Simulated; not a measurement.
Computed results, one entry a study.

**KRbHgO2 (built on the sites of a database entry of Rb2HgO2): from the cell to its phonons**

Symmetry: I4mm, No. 107, tetragonal system. The conventional cell has a = 4.036 Å, b = 4.036 Å, c = 14.148 Å, α = 90.00°, β = 90.00°, γ = 90.00°. Nearest to K lie 5 O at 2.72 to 2.88 Å. Rb has 5 O at 2.72 to 2.88 Å nearest. Hg has 2 O at 1.98 Å nearest. Nearest to O lie 1 Hg at 1.98 Å and 1 K at 2.72 Å and 4 Rb at 2.88 Å. Nearest to O lie 1 Hg at 1.98 Å and 1 Rb at 2.72 Å and 4 K at 2.88 Å. Farther neighbours and most contacts between anions are not listed.

```xyz
5
Lattice="-2.0178 2.0178 7.0740 2.0178 -2.0178 7.0740 2.0178 2.0178 -7.0740" Properties=species:S:1:pos:R:3 pbc="T T T"
K     0.0000    0.0000    4.6982
Rb    0.0000    0.0000    9.4485
Hg    0.0000    0.0000    0.0004
O     0.0000    0.0000    1.9797
O     0.0000    0.0000   12.1692
```

```yaml
method: DFT PBE+D3(BJ), scalar-relativistic, plane waves, PAW
program: unnamed code
settings_of_one_run: cutoff 420 eV, 8×8×8 k-mesh, 2×2×2 q-mesh, fixed occupations
cost: 5 runs, 4.8 min in all on 8 threads of AMD EPYC 9R45, shared host (the runs of this entry)
notes: The structure was built from a prototype and need not be the compound’s stable phase. The program’s warnings: phonon interpolation lacks quadrupole term. The program warns that the interpolation holds no quadrupole term, so branches close to Γ can be off in this crystal. Spin-orbit coupling is left out, which can matter for the heavy elements here. In the phonons the program treats the change of the C6 weights of the dispersion term with coordination only in part. The starting cell was built on a prototype and not taken from a measurement, so the phase need not exist. With the macroscopic field of the longitudinal modes the top of the zone-centre spectrum lies at 668 cm⁻¹, against 600 cm⁻¹ without it. The q mesh stands for a supercell only 8.1 Å across, so branches between the solved wavevectors are rough. These are harmonic frequencies at zero temperature: anharmonic shifts, linewidths and thermal expansion are left out.
space_group_after_relaxation_within_0p01_a: I4mm
volume_per_atom: 23.0 Å³
gap_on_the_k_mesh: 2.20 eV
highest_optical_mode_at_the_zone_centre_no_lo_to_term: 600 cm⁻¹
top_of_the_zone_centre_spectrum_with_the_field: 668 cm⁻¹
lowest_optical_zone_centre_mode: 63.0 cm⁻¹
mean_high_frequency_dielectric_constant: 3.09
mean_static_dielectric_constant: 6.87
largest_born_charge_third_of_the_trace: -1.63 e
lowest_mode_on_the_q_mesh_acoustic_modes_at_gamma_apart: 31.1 cm⁻¹
highest_frequency_on_the_path_or_at_a_solved_wavevector: 668 cm⁻¹
zero_point_energy_per_atom: 34.6 meV
heat_capacity_at_300_k: 22.6 J/(mol atoms K)
vibrational_entropy_at_300_k: 37.7 J/(mol atoms K)
debye_temperature_second_moment: 471 K
imaginary_modes_on_the_2x2x2_q_mesh: none
```

The structure is a minimum as far as tested: no mode is imaginary at the 4 irreducible wavevectors of the 2×2×2 mesh, and the softest away from the acoustic zeros lies at 31 cm⁻¹. Without the field, the optical modes at Γ span 63 to 600 cm⁻¹.

[Logs are printed without paths, hosts, clocks, repeated set-up lines and the standing remarks that a program may print on its own settings, such as how far it seeks lower states.]

[Hosts, paths, dates, database ids (printed as entryN), source tags and the programs' standing remarks are cut or masked in the printed files.]
